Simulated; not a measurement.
Entries from a set of simulations; values are calculated unless marked as measured.

```
Ti(0001) + 3 layers Ag(111) / 5.0 Å vacuum / Ti(0001) under bias
1.0
     2.95000    0.00000    0.00000
    -1.47500    2.55477    0.00000
     0.00000    0.00000   72.68952
Ti Ag
22 3
Direct
  0.33333 0.66667 0.09630
  0.66667 0.33333 0.12853
  0.33333 0.66667 0.16077
  0.66667 0.33333 0.19300
  0.33333 0.66667 0.22523
  0.66667 0.33333 0.25746
  0.33333 0.66667 0.28970
  0.66667 0.33333 0.32193
  0.33333 0.66667 0.35416
  0.66667 0.33333 0.38640
  0.33333 0.66667 0.41863
  0.66667 0.33333 0.58137
  0.33333 0.66667 0.61360
  0.66667 0.33333 0.64584
  0.33333 0.66667 0.67807
  0.66667 0.33333 0.71030
  0.33333 0.66667 0.74254
  0.66667 0.33333 0.77477
  0.33333 0.66667 0.80700
  0.66667 0.33333 0.83923
  0.33333 0.66667 0.87147
  0.66667 0.33333 0.90370
  0.66667 0.33333 0.45031
  0.00000 0.00000 0.48145
  0.33333 0.66667 0.51258
# method: plane-wave DFT, PBE, PAW files; density and current solved under bias between two reservoirs (Landauer), atoms on ideal sites; PAW set soft_1 (and 1 further level or step)
# program: unnamed code
# settings of one run: cutoff 420 eV, 8×8×1 k-mesh, Fermi-Dirac occupations, smearing width 0.1 eV, lead face Ti(0001), overlayer Ag(111), overlayer layers 3, gap width 5 A, plane to plane, PAW set soft 1
# cost: 1 run, 29 min in all on 4 threads of Arm Neoverse V1, shared host (the runs of this entry)
# notes: The program’s warnings: xc potential rough in thin density.
# conductance at 0 V: 3.9e13 S/m²
# current density at -1 V: -5.00e13 A/m²
# current density at -0.5 V: -8.54e12 A/m²
# current density at 0.5 V: 7.34e12 A/m²
# current density at 1 V: 3.60e13 A/m²
# voltage drop at 1 V: 0.952 V
```

[Logs are printed without paths, hosts, clocks, repeated set-up lines and the standing remarks that a program may print on its own settings, such as how far it seeks lower states.]

[Hosts, paths, dates, database ids (printed as entryN), source tags and the programs' standing remarks are cut or masked in the printed files.]
